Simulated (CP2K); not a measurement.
## Core excitations of sulfuryl fluoride

Aim: the absorption lines of gas-phase sulfuryl fluoride (S L₂,₃ and F K edges), atom by atom, and how they depend on functional, basis and the core-level correction.

Main program and level: CP2K 2026.2; linear-response TDDFT with core-valence separation, all-electron GAPW.

Report form: the programs' logs are mostly left out.

## Step 1: The starting structure

Bond lengths: O1–S2 1.447 Å, S2–O3 1.447 Å, S2–F4 1.589 Å, S2–F5 1.589 Å. Angles: O1–S2–O3 123.4°, O1–S2–F4 106.5°, O1–S2–F5 106.5°, O3–S2–F4 106.5°, O3–S2–F5 106.5°, F4–S2–F5 106.3°.

## Step 2: Relaxing the start structure

The start structure is a rough guess, built from the bonding pattern.

File run.inp:

```
&GLOBAL
  PROJECT mol
  RUN_TYPE GEO_OPT
  PRINT_LEVEL LOW
  PREFERRED_DIAG_LIBRARY SCALAPACK
&END GLOBAL
&MOTION
  &GEO_OPT
    OPTIMIZER BFGS
    MAX_ITER 60
    MAX_FORCE 6.0E-4
    MAX_DR 6.0E-3
    RMS_DR 3.0E-3
  &END GEO_OPT
&END MOTION
&FORCE_EVAL
  &DFT
    BASIS_SET_FILE_NAME BASIS_MOLOPT_UZH
    POTENTIAL_FILE_NAME POTENTIAL_UZH
    CHARGE 0
    &MGRID
      CUTOFF 320
      REL_CUTOFF 40
    &END MGRID
    &SCF
      EPS_SCF 1.0E-6
      MAX_SCF 60
    &END SCF
    &XC
      &XC_FUNCTIONAL PBE
      &END XC_FUNCTIONAL
    &END XC
  &END DFT
  &SUBSYS
    &CELL
      ABC 10 10 10
      PERIODIC XYZ
    &END CELL
    &TOPOLOGY
      &CENTER_COORDINATES
      &END CENTER_COORDINATES
    &END TOPOLOGY
    &COORD
      O    -0.228900   -1.082700   -1.013000
      S    -0.039000   -0.095800    0.027500
      O    -0.348100   -0.336300    1.420000
      F    -0.875200    1.184300   -0.406200
      F     1.491100    0.330500   -0.028300
    &END COORD
    &KIND O
      BASIS_SET TZV2P-MOLOPT-PBE-GTH-q6
      POTENTIAL GTH-PBE-q6
    &END KIND
    &KIND S
      BASIS_SET TZV2P-MOLOPT-PBE-GTH-q6
      POTENTIAL GTH-PBE-q6
    &END KIND
    &KIND F
      BASIS_SET TZV2P-MOLOPT-PBE-GTH-q7
      POTENTIAL GTH-PBE-q7
    &END KIND
  &END SUBSYS
&END FORCE_EVAL
```

The run is started by

```console
$ OMP_NUM_THREADS=2 cp2k.psmp -i run.inp -o run.out
```

The job ended after 76 s (2 threads of Arm Neoverse V1, shared host; peak memory 0.57 GiB).

The optimisation converged. Bond lengths (Å): O1–S2 1.421, S2–O3 1.423, S2–F4 1.576, S2–F5 1.570.

## Step 3: S L₂,₃ edge, PBEh(45%), aug-cc-pVTZ

One atom of each bonding pattern is excited: S2 (bonded to 2 F and 2 O).

File run.inp:

```
&GLOBAL
  PROJECT mol
  RUN_TYPE ENERGY
  PRINT_LEVEL LOW
  PREFERRED_DIAG_LIBRARY SCALAPACK
&END GLOBAL
&FORCE_EVAL
  &DFT
    BASIS_SET_FILE_NAME EMSL_BASIS_SETS
    POTENTIAL_FILE_NAME POTENTIAL
    AUTO_BASIS RI_XAS MEDIUM
    CHARGE 0
    &MGRID
      CUTOFF 300
      REL_CUTOFF 50
      NGRIDS 5
    &END MGRID
    &QS
      METHOD GAPW
    &END QS
    &POISSON
      PERIODIC NONE
      PSOLVER WAVELET
    &END POISSON
    &SCF
      SCF_GUESS ATOMIC
      EPS_SCF 1.0E-07
      MAX_SCF 60
    &END SCF
    &RELATIVISTIC
      METHOD ZORA
      ZORA_TYPE MP
      TRANSFORMATION ATOM
    &END RELATIVISTIC
    &XC
      &XC_FUNCTIONAL
        &HYB_GGA_XC_PBEH
          _BETA 0.45
        &END HYB_GGA_XC_PBEH
      &END XC_FUNCTIONAL
      &HF
        FRACTION 0.45
        &MEMORY
          MAX_MEMORY 3000
        &END MEMORY
      &END HF
    &END XC
    &XAS_TDP
      &DONOR_STATES
        DEFINE_EXCITED BY_INDEX
        ATOM_LIST 2
        STATE_TYPES 2p
        N_SEARCH 9
        LOCALIZE
      &END DONOR_STATES
      TAMM_DANCOFF T
      N_EXCITED 16
      EXCITATIONS RCS_SINGLET
      EXCITATIONS RCS_TRIPLET
      SOC
      GRID S 150 200
      &KERNEL
        RI_REGION 3
        &XC_FUNCTIONAL
          &HYB_GGA_XC_PBEH
            _BETA 0.45
          &END HYB_GGA_XC_PBEH
        &END XC_FUNCTIONAL
        &EXACT_EXCHANGE
          FRACTION 0.45
        &END EXACT_EXCHANGE
      &END KERNEL
    &END XAS_TDP
    &LOCALIZE
    &END LOCALIZE
  &END DFT
  &SUBSYS
    &CELL
      ABC 11 11 11
      PERIODIC NONE
    &END CELL
    &TOPOLOGY
      &CENTER_COORDINATES
      &END CENTER_COORDINATES
    &END TOPOLOGY
    &COORD
      O    -0.233557   -1.107589   -0.982988
      S    -0.057993   -0.143995    0.046051
      O    -0.323162   -0.358264    1.427543
      F    -0.782573    1.182343   -0.399191
      F     1.397284    0.427505   -0.091415
    &END COORD
    &KIND O
      BASIS_SET aug-cc-pVTZ
      POTENTIAL ALL
    &END KIND
    &KIND S
      BASIS_SET aug-cc-pVTZ
      POTENTIAL ALL
    &END KIND
    &KIND F
      BASIS_SET aug-cc-pVTZ
      POTENTIAL ALL
    &END KIND
  &END SUBSYS
&END FORCE_EVAL
```

The job ended after 89 s (2 threads; peak memory 3 GiB).

234 basis functions. The leading line of an atom is its first one with 35 % of the strongest within 2.5 eV of its lowest line over the strength cut. The first lines with a strength over 0.0003, states within 0.01 eV together:

```
                      atom  energy (eV)  states  strength, one atom
S2 (bonded to 2 F and 2 O)       168.49       1              0.0003
                                 168.81       2              0.0093
                                 168.91       1              0.0060
                                 168.97       2              0.0008
                                 169.07       2              0.0006
                                 169.29       1              0.0006
                                 169.58       1              0.0008
```

Broadened with Gaussians of full width 0.5 eV, alike atoms added (oscillator strength per eV; rows of zeros left out):

```csv
E (eV),sum
168.25,0.001
168.50,0.009
168.75,0.027
169.00,0.025
169.25,0.009
169.50,0.006
169.75,0.028
170.00,0.057
170.25,0.034
170.50,0.010
170.75,0.010
171.00,0.008
171.25,0.002
171.50,0.003
171.75,0.013
172.00,0.021
172.25,0.012
172.50,0.006
172.75,0.003
173.00,0.003
173.25,0.008
173.50,0.012
173.75,0.010
174.00,0.015
174.25,0.015
174.50,0.012
174.75,0.010
175.00,0.016
175.25,0.019
175.50,0.007
175.75,0.002
176.00,0.003
176.25,0.003
176.50,0.004
176.75,0.005
177.00,0.003
177.25,0.001
177.50,0.003
177.75,0.006
178.00,0.004
178.25,0.001
178.50,0.001
178.75,0.002
179.00,0.002
179.25,0.001
179.50,0.001
```

## Step 4: GW2X correction, S L₂,₃ edge

Changed: GW2X switched on. The orbitals of the earlier run with this functional and basis are copied in, so most of the SCF is skipped.

Edit run.inp of step 3 so:

```diff
@@ -25,3 +25,3 @@
     &SCF
-      SCF_GUESS ATOMIC
+      SCF_GUESS RESTART
       EPS_SCF 1.0E-07
@@ -72,2 +72,4 @@
       &END KERNEL
+      &GW2X
+      &END GW2X
     &END XAS_TDP
```

It took 52 s on 2 threads; peak memory 3.4 GiB; 92 s of CPU time.

The closing ENERGY line (-748.088 Ha) differs from the SCF total energy (-749.861 Ha); it is printed after the GW2X step and isn't used here.

The lowest line over the strength cut lies at 170.61 eV, against 168.49 eV (PBEh(45%), aug-cc-pVTZ).

Core ionisation energies at this level: S2 177.30/177.48/178.60 eV; the 2p½ level lies 1.21 eV above the 2p3/2 pair.

## Step 5: F K edge, PBEh(45%), aug-cc-pVTZ

One atom of each bonding pattern is excited: F4 (bonded to S), counted 2 times.

Edit run.inp of step 4 so:

```diff
@@ -25,3 +25,3 @@
     &SCF
-      SCF_GUESS RESTART
+      SCF_GUESS ATOMIC
       EPS_SCF 1.0E-07
@@ -29,7 +29,2 @@
     &END SCF
-    &RELATIVISTIC
-      METHOD ZORA
-      ZORA_TYPE MP
-      TRANSFORMATION ATOM
-    &END RELATIVISTIC
     &XC
@@ -50,4 +45,4 @@
         DEFINE_EXCITED BY_INDEX
-        ATOM_LIST 2
-        STATE_TYPES 2p
+        ATOM_LIST 4
+        STATE_TYPES 1s
         N_SEARCH 9
@@ -56,7 +51,4 @@
       TAMM_DANCOFF T
-      N_EXCITED 16
-      EXCITATIONS RCS_SINGLET
-      EXCITATIONS RCS_TRIPLET
-      SOC
-      GRID S 150 200
+      N_EXCITED 30
+      GRID F 150 200
       &KERNEL
@@ -72,4 +64,2 @@
       &END KERNEL
-      &GW2X
-      &END GW2X
     &END XAS_TDP
```

It took 79 s on 2 threads; peak memory 3.1 GiB; 2.4 min of CPU time.

234 basis functions. The leading line of an atom is its first one with 35 % of the strongest within 2.5 eV of its lowest line over the strength cut. The first lines with a strength over 0.0015, states within 0.01 eV together:

| atom | energy (eV) | states | strength, one atom |
| --- | --- | --- | --- |
| F4 (bonded to S), 2 alike | 681.98 | 1 | 0.0398 |
|  | 685.56 | 1 | 0.0112 |
|  | 686.18 | 1 | 0.0049 |
|  | 687.06 | 1 | 0.0019 |
|  | 687.32 | 1 | 0.0096 |
|  | 688.77 | 1 | 0.0067 |
|  | 689.55 | 1 | 0.0022 |

On this uncorrected scale the thresholds (GW2X ionisation energy less its shift, from the run below) lie at F4 688.1 eV; lines above them are discretised continuum.

Broadened with Gaussians of full width 0.5 eV, alike atoms added (oscillator strength per eV; rows of zeros left out):

| E (eV) | sum |
| --- | --- |
| 681.50 | 0.012 |
| 681.75 | 0.083 |
| 682.00 | 0.148 |
| 682.25 | 0.067 |
| 682.50 | 0.008 |
| 685.00 | 0.001 |
| 685.25 | 0.015 |
| 685.50 | 0.041 |
| 685.75 | 0.030 |
| 686.00 | 0.018 |
| 686.25 | 0.018 |
| 686.50 | 0.006 |
| 686.75 | 0.004 |
| 687.00 | 0.018 |
| 687.25 | 0.039 |
| 687.50 | 0.027 |
| 687.75 | 0.006 |
| 688.00 | 0.001 |
| 688.25 | 0.003 |
| 688.50 | 0.013 |
| 688.75 | 0.026 |
| 689.00 | 0.015 |
| 689.25 | 0.009 |
| 689.50 | 0.022 |
| 689.75 | 0.020 |
| 690.00 | 0.007 |
| 690.25 | 0.002 |
| 690.50 | 0.002 |
| 690.75 | 0.003 |
| 691.00 | 0.001 |
| 691.50 | 0.003 |
| 691.75 | 0.012 |
| 692.00 | 0.016 |
| 692.25 | 0.010 |
| 692.50 | 0.004 |
| 692.75 | 0.002 |
| 693.00 | 0.003 |
| 693.25 | 0.007 |
| 693.50 | 0.008 |
| 693.75 | 0.007 |
| 694.00 | 0.004 |
| 694.25 | 0.001 |
| 694.50 | 0.001 |
| 694.75 | 0.004 |
| 695.00 | 0.010 |
| 695.25 | 0.011 |
| 695.50 | 0.012 |
| 695.75 | 0.026 |

## Step 6: GW2X correction, F K edge

Changed: GW2X switched on. The orbitals of the earlier run with this functional and basis are copied in, so most of the SCF is skipped.

Edit run.inp of step 5 so:

```diff
@@ -25,3 +25,3 @@
     &SCF
-      SCF_GUESS ATOMIC
+      SCF_GUESS RESTART
       EPS_SCF 1.0E-07
@@ -64,2 +64,4 @@
       &END KERNEL
+      &GW2X
+      &END GW2X
     &END XAS_TDP
```

Run time: 44 s. Hardware: 2 threads; peak memory 3.3 GiB.

The closing ENERGY line (-746.216 Ha) differs from the SCF total energy (-747.991 Ha); it is printed after the GW2X step and isn't used here.

Against PBEh(45%) in aug-cc-pVTZ, the leading line moves by +3.97 eV, to 685.95 eV.

```
atom  GW2X shift (eV)  core ionisation energy (eV)  leading line (eV)  term value (eV)
  F4             3.96                       692.10             685.95             6.15
```

## Step 7: Another functional, S L₂,₃ edge

Changed: functional from PBEh(45%) to PBE0.

Edit run.inp of step 3 so:

```diff
@@ -37,3 +37,2 @@
         &HYB_GGA_XC_PBEH
-          _BETA 0.45
         &END HYB_GGA_XC_PBEH
@@ -41,3 +40,3 @@
       &HF
-        FRACTION 0.45
+        FRACTION 0.25
         &MEMORY
@@ -65,3 +64,2 @@
           &HYB_GGA_XC_PBEH
-            _BETA 0.45
           &END HYB_GGA_XC_PBEH
@@ -69,3 +67,3 @@
         &EXACT_EXCHANGE
-          FRACTION 0.45
+          FRACTION 0.25
         &END EXACT_EXCHANGE
```

The job ended after 84 s (2 threads; peak memory 3 GiB).

The lowest line over the strength cut lies at 165.13 eV, against 168.49 eV (PBEh(45%), aug-cc-pVTZ).

## Step 8: Another functional, F K edge

Changed: functional from PBEh(45%) to PBE0.

Edit run.inp of step 5 so:

```diff
@@ -32,3 +32,2 @@
         &HYB_GGA_XC_PBEH
-          _BETA 0.45
         &END HYB_GGA_XC_PBEH
@@ -36,3 +35,3 @@
       &HF
-        FRACTION 0.45
+        FRACTION 0.25
         &MEMORY
@@ -57,3 +56,2 @@
           &HYB_GGA_XC_PBEH
-            _BETA 0.45
           &END HYB_GGA_XC_PBEH
@@ -61,3 +59,3 @@
         &EXACT_EXCHANGE
-          FRACTION 0.45
+          FRACTION 0.25
         &END EXACT_EXCHANGE
```

Wall time 77 s (2 threads); peak memory 3.1 GiB.

Against PBEh(45%) in aug-cc-pVTZ, the leading line moves by -9.00 eV, to 672.98 eV; the strength of F4's goes from 0.0398 to 0.0295. The next line of F4 over the strength cut lies 2.12 eV higher, against 3.58.

## Step 9: GW2X on another functional, S L₂,₃ edge

Changed: functional from PBEh(45%) to PBE0 and GW2X switched on. The orbitals of the earlier run with this functional and basis are copied in, so most of the SCF is skipped.

Edit run.inp of step 3 so:

```diff
@@ -25,3 +25,3 @@
     &SCF
-      SCF_GUESS ATOMIC
+      SCF_GUESS RESTART
       EPS_SCF 1.0E-07
@@ -37,3 +37,2 @@
         &HYB_GGA_XC_PBEH
-          _BETA 0.45
         &END HYB_GGA_XC_PBEH
@@ -41,3 +40,3 @@
       &HF
-        FRACTION 0.45
+        FRACTION 0.25
         &MEMORY
@@ -65,3 +64,2 @@
           &HYB_GGA_XC_PBEH
-            _BETA 0.45
           &END HYB_GGA_XC_PBEH
@@ -69,5 +67,7 @@
         &EXACT_EXCHANGE
-          FRACTION 0.45
+          FRACTION 0.25
         &END EXACT_EXCHANGE
       &END KERNEL
+      &GW2X
+      &END GW2X
     &END XAS_TDP
```

It took 54 s on 2 threads; peak memory 3.4 GiB.

The closing ENERGY line (-748.067 Ha) differs from the SCF total energy (-749.843 Ha); it is printed after the GW2X step and isn't used here.

The lowest line over the strength cut lies at 172.56 eV, against 168.49 eV (PBEh(45%), aug-cc-pVTZ).

Core ionisation energies at this level: S2 176.86/177.03/178.16 eV; the 2p½ level lies 1.21 eV above the 2p3/2 pair.

## Step 10: GW2X on another functional, F K edge

Changed: functional from PBEh(45%) to PBE0 and GW2X switched on. The orbitals of the earlier run with this functional and basis are copied in, so most of the SCF is skipped.

Edit run.inp of step 5 so:

```diff
@@ -25,3 +25,3 @@
     &SCF
-      SCF_GUESS ATOMIC
+      SCF_GUESS RESTART
       EPS_SCF 1.0E-07
@@ -32,3 +32,2 @@
         &HYB_GGA_XC_PBEH
-          _BETA 0.45
         &END HYB_GGA_XC_PBEH
@@ -36,3 +35,3 @@
       &HF
-        FRACTION 0.45
+        FRACTION 0.25
         &MEMORY
@@ -57,3 +56,2 @@
           &HYB_GGA_XC_PBEH
-            _BETA 0.45
           &END HYB_GGA_XC_PBEH
@@ -61,5 +59,7 @@
         &EXACT_EXCHANGE
-          FRACTION 0.45
+          FRACTION 0.25
         &END EXACT_EXCHANGE
       &END KERNEL
+      &GW2X
+      &END GW2X
     &END XAS_TDP
```

Elapsed: 46 s, on 2 threads; peak memory 3.3 GiB; 82 s of CPU time.

The closing ENERGY line (-746.195 Ha) differs from the SCF total energy (-747.974 Ha); it is printed after the GW2X step and isn't used here.

Against PBEh(45%) in aug-cc-pVTZ, the leading line moves by +5.98 eV, to 687.96 eV. The next line of F4 over the strength cut lies 2.12 eV higher, against 3.58.

```csv
atom,GW2X shift (eV),core ionisation energy (eV),leading line (eV),term value (eV)
F4,14.98,691.78,687.96,3.82
```

## Step 11: Another basis, S L₂,₃ edge

Changed: basis from aug-cc-pVTZ to 6-31G*.

Edit run.inp of step 3 so:

```diff
@@ -93,3 +93,3 @@
     &KIND O
-      BASIS_SET aug-cc-pVTZ
+      BASIS_SET 6-31G*
       POTENTIAL ALL
@@ -97,3 +97,3 @@
     &KIND S
-      BASIS_SET aug-cc-pVTZ
+      BASIS_SET 6-31G*
       POTENTIAL ALL
@@ -101,3 +101,3 @@
     &KIND F
-      BASIS_SET aug-cc-pVTZ
+      BASIS_SET 6-31G*
       POTENTIAL ALL
```

Elapsed: 21 s, on 2 threads; peak memory 1 GiB.

The lowest line over the strength cut lies at 170.01 eV, against 168.49 eV (PBEh(45%), aug-cc-pVTZ).

| atom | energy (eV) | states | strength, one atom |
| --- | --- | --- | --- |
| S2 (bonded to 2 F and 2 O) | 170.01 | 1 | 0.0032 |
|  | 170.03 | 1 | 0.0069 |
|  | 170.11 | 1 | 0.0064 |
|  | 170.18 | 2 | 0.0012 |

## Step 12: The S L₂,₃ edge level by level

```
           level  exact exchange (%)  S2 (eV)
            PBE0                  25    165.2
       PBEh(45%)                  45    168.8
     PBE0 + GW2X                  25    172.6
PBEh(45%) + GW2X                  45    171.0
```

First maxima of the broadened partial spectra.

## Step 13: The F K edge level by level

```
           level  exact exchange (%)  F4 (eV)
            PBE0                  25   672.98
       PBEh(45%)                  45   681.98
     PBE0 + GW2X                  25   687.96
PBEh(45%) + GW2X                  45   685.95
```

Leading lines.

## Step 14: Outcome

| Quantity | Value |
| --- | --- |
| F 1s ionisation energy, PBEh(45%) + GW2X | F4 692.10 eV |
| S L₂,₃ edge, leading lines, PBEh(45%) + GW2X | S2 170.97 eV |
| F K edge, leading lines, PBEh(45%) + GW2X | F4 685.95 eV |

With GW2X the ionisation energy of F4 follows the functional less (691.78 and 692.10 eV) than the term value does (3.82 and 6.15 eV). At the F K edge the leading line of F4 moves from 673.0 eV (PBE0) to 682.0 eV (PBEh(45%)); with GW2X it lies at 688.0 eV (PBE0) and 686.0 eV (PBEh(45%)). Lines are vertical, at one geometry, with no vibrational structure. GW2X ionisation energies and lines can be off by 1 to 2 eV either way, and a good line position may hide errors that cancel. Rydberg lines, and the discretised continuum above threshold, depend on the basis and the box.

[Logs are printed without paths, hosts, clocks, repeated set-up lines and the standing remarks that a program may print on its own settings, such as how far it seeks lower states.]

[Hosts, paths, dates, database ids (printed as entryN), source tags and the programs' standing remarks are cut or masked in the printed files.]
